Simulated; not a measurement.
# Simulated STM of Pd(110) with every second atom of each close-packed row removed, part 2 of 2

Wanted: filled- and empty-state images of Pd(110) with every second atom of each close-packed row removed.

Plane-wave DFT, PBE-D3(BJ), built-in PAW (the session's first sound run).

So far, work function, upper face (eV): step 2 (relaxing the slab) 4.67; step 3 (band densities for the images) 4.69.

## Step 5: The same run with other settings

Another changed input: it repeats the earlier run that gave the images with scf.occupations.method from fermi_dirac to gaussian and scf.occupations.width from 0.05 to 0.01; its output block differs too.

The input, input.yaml:

```yaml
crystal:
  lattice:
    - [3.89, 0.0, 0.0]
    - [0.0, 5.5012907576, 0.0]
    - [0.0, 0.0, 22.5012907576]
  atoms:
    - { symbol: Pd, position: [0.0, 0.0, 0.377756107] }
    - { symbol: Pd, position: [0.0, 0.5, 0.377756107] }
    - { symbol: Pd, position: [0.5, 0.25, 0.4388780535] }
    - { symbol: Pd, position: [0.5, 0.75, 0.4388780535] }
    - { symbol: Pd, position: [0.0, 0.0, 0.4981705567] }
    - { symbol: Pd, position: [0.0, 0.5, 0.5041004864] }
    - { symbol: Pd, position: [0.5, 0.2545636755, 0.5634368104] }
    - { symbol: Pd, position: [0.5, 0.7454363245, 0.5634368104] }
    - { symbol: Pd, position: [0.0, 0.0, 0.6161380999] }
kpoints:
  mp_grid: { grid: [16, 12, 1] }
hamiltonian:
  xc: pbe
  dispersion: d3bj
scf:
  occupations: { method: gaussian, width: 0.01 }
  convergence: { dr2_threshold: 1.0e-09 }
  n_extra_bands: 20
efield:
  axis: 3
  dipole_correction: true
  ramp_position: 0.97
  ramp_width: 0.06
output:
  band_densities: [{ e_range: [-0.7, 0] }, { e_range: [0, 0.7] }]
  write_potential: true
  write_density: true
  volumetric_format: npy
```

Launch:

```bash
dft run input.yaml --threads 4 --pin off --max-ram 6144MiB --backend cpu --events-out ev --progress --plain --runs-dir out
```

The job ended after 43 s (4 threads of AMD EPYC 9R45 (Zen 5), shared host; peak memory 3.4 GiB; 2.8 min of CPU time).

Numbers from this step:

| Item | Value |
| --- | --- |
| energy at zero smearing | -62754.8217 eV |
| work function, upper face | 4.697 eV |
| work function, lower face | 4.835 eV |
| dipole along the normal | 0.01627 e·Å |
| decay constant at +0.7 V | 1.071 Å⁻¹ |
| step between the vacuum levels | -0.1376 eV |

Tip height over the top atom over a1 and a2. Constant current at the density 3.140e-04 e/Å^3, sample bias -0.7 V.

Values in Å, 12 rows by 16 columns, each cell a mean:
```
2.86 2.84 2.81 2.76 2.70 2.62 2.54 2.47 2.45 2.49 2.57 2.65 2.73 2.79 2.83 2.85
2.77 2.76 2.73 2.68 2.61 2.54 2.46 2.40 2.38 2.42 2.49 2.57 2.64 2.70 2.74 2.77
2.63 2.61 2.58 2.53 2.47 2.40 2.33 2.29 2.27 2.30 2.36 2.43 2.50 2.56 2.60 2.62
2.37 2.36 2.34 2.29 2.24 2.19 2.15 2.12 2.11 2.13 2.16 2.21 2.26 2.31 2.35 2.37
2.08 2.07 2.06 2.03 2.01 1.99 1.97 1.96 1.96 1.97 1.98 2.00 2.02 2.04 2.07 2.08
1.85 1.85 1.85 1.85 1.85 1.85 1.86 1.86 1.87 1.86 1.86 1.85 1.85 1.85 1.85 1.85
1.97 1.97 1.96 1.94 1.93 1.92 1.92 1.91 1.91 1.91 1.92 1.92 1.93 1.95 1.96 1.97
2.27 2.26 2.23 2.19 2.15 2.11 2.08 2.06 2.05 2.07 2.09 2.13 2.17 2.21 2.24 2.26
2.53 2.51 2.48 2.44 2.38 2.32 2.25 2.22 2.21 2.23 2.28 2.34 2.40 2.46 2.50 2.52
2.73 2.71 2.68 2.63 2.57 2.50 2.42 2.36 2.35 2.38 2.45 2.52 2.60 2.66 2.70 2.72
2.83 2.82 2.79 2.74 2.67 2.60 2.51 2.45 2.43 2.47 2.55 2.63 2.70 2.76 2.80 2.83
2.88 2.86 2.84 2.78 2.72 2.64 2.55 2.49 2.47 2.51 2.59 2.67 2.75 2.81 2.85 2.87
```
Columns: a1 from 0 to 0.963; rows upwards: a2 from 0 to 0.95.

Tip height over the top atom over a1 and a2. Constant current at the density 2.692e-04 e/Å^3, sample bias +0.7 V.

Ten even steps from '0' (1.70 Å) to '9' (2.90 Å):
```
999999988877777777888999999
999998888777777777788889999
888888877776666667777888888
888777776666555566667777788
777666665555444455556666677
555555544443333334444555555
444433333222222222233333444
222222111111111111111122222
111100000000000000000000111
000000000000000000000000000
111100000000000000000000111
222222111111111111111122222
444433333222222222233333444
555555544443333334444555555
777666665555444455556666677
888777776666555566667777788
888888877776666667777888888
999998888777777777788889999
999999988877777777888999999
999999988887777778888999999
```
Columns: a1 from 0 to 0.963; rows upwards: a2 from 0 to 0.95.

```tsv
quantity	this run	earlier run	difference
work function, upper face (eV)	4.697	4.691	0.0058
work function, lower face (eV)	4.835	4.831	0.0036
dipole along the normal (e·Å)	0.01627	0.01654	-2.6e-4
decay constant at -0.7 V (Å⁻¹)	1.246	1.246	-4.4e-6
corrugation at -0.7 V, setpoint from 2.5 Å (Å)	1.066	1.082	-0.017
decay constant at +0.7 V (Å⁻¹)	1.071	1.069	0.0028
corrugation at +0.7 V, setpoint from 2.5 Å (Å)	1.194	1.185	0.0095
```

What moves beyond 0.01 in its unit (for the dipole 0.5 % and 5e-5 e·Å, for corrugations under 0.1 Å a tenth of their size): dipole along the normal (-0.000264 e·Å) and corrugation at -0.7 V, setpoint from 2.5 Å (-0.0165 Å).

## Step 6: What came out

```yaml
work_function: 4.69 eV
filled_states_sample_bias_minus_0p2_v_setpoint_the_mean_density_at_2p5_a: corrugation 1.4 Å, highest over Pd
filled_states_sample_bias_minus_0p2_v_setpoint_the_mean_density_at_4_a: corrugation 0.85 Å, highest over Pd
filled_states_sample_bias_minus_0p7_v_setpoint_the_mean_density_at_2p5_a: corrugation 1.1 Å, highest over Pd
filled_states_sample_bias_minus_0p7_v_setpoint_the_mean_density_at_4_a: corrugation 0.60 Å, highest over Pd
filled_states_sample_bias_minus_1p5_v_setpoint_the_mean_density_at_2p5_a: corrugation 1.0 Å, highest over Pd
filled_states_sample_bias_minus_1p5_v_setpoint_the_mean_density_at_4_a: corrugation 0.56 Å, highest over Pd
empty_states_sample_bias_plus_0p2_v_setpoint_the_mean_density_at_2p5_a: corrugation 1.3 Å, highest over Pd
empty_states_sample_bias_plus_0p2_v_setpoint_the_mean_density_at_4_a: corrugation 0.89 Å, highest over Pd
empty_states_sample_bias_plus_0p7_v_setpoint_the_mean_density_at_2p5_a: corrugation 1.2 Å, highest over Pd
empty_states_sample_bias_plus_0p7_v_setpoint_the_mean_density_at_4_a: corrugation 0.58 Å, highest over Pd
empty_states_sample_bias_plus_1p5_v_setpoint_the_mean_density_at_2p5_a: corrugation 1.2 Å, highest over Pd
empty_states_sample_bias_plus_1p5_v_setpoint_the_mean_density_at_4_a: corrugation 0.60 Å, highest over Pd
```

In words: The bright spots lie over Pd in the filled states and over Pd in the empty states, with corrugations from 0.56 to 1.4 Å. Between 3 and 5 Å the density falls as exp(−2κz) with κ from 1.03 to 1.32 Å⁻¹, so the current drops by a factor of 7.8 to 14 per ångström. The Tersoff-Hamann model takes an s-wave tip and leaves out forces between tip and sample. Images nearer than 3 Å are at the edge of what it can describe. The in-plane cell was held at the value typed in, not relaxed. Spin-orbit coupling is left out, which matters for the bands of elements this heavy.

[Logs are printed without paths, hosts, clocks, repeated set-up lines and the standing remarks that a program may print on its own settings, such as how far it seeks lower states.]

[Hosts, paths, dates, database ids (printed as entryN), source tags and the programs' standing remarks are cut or masked in the printed files.]
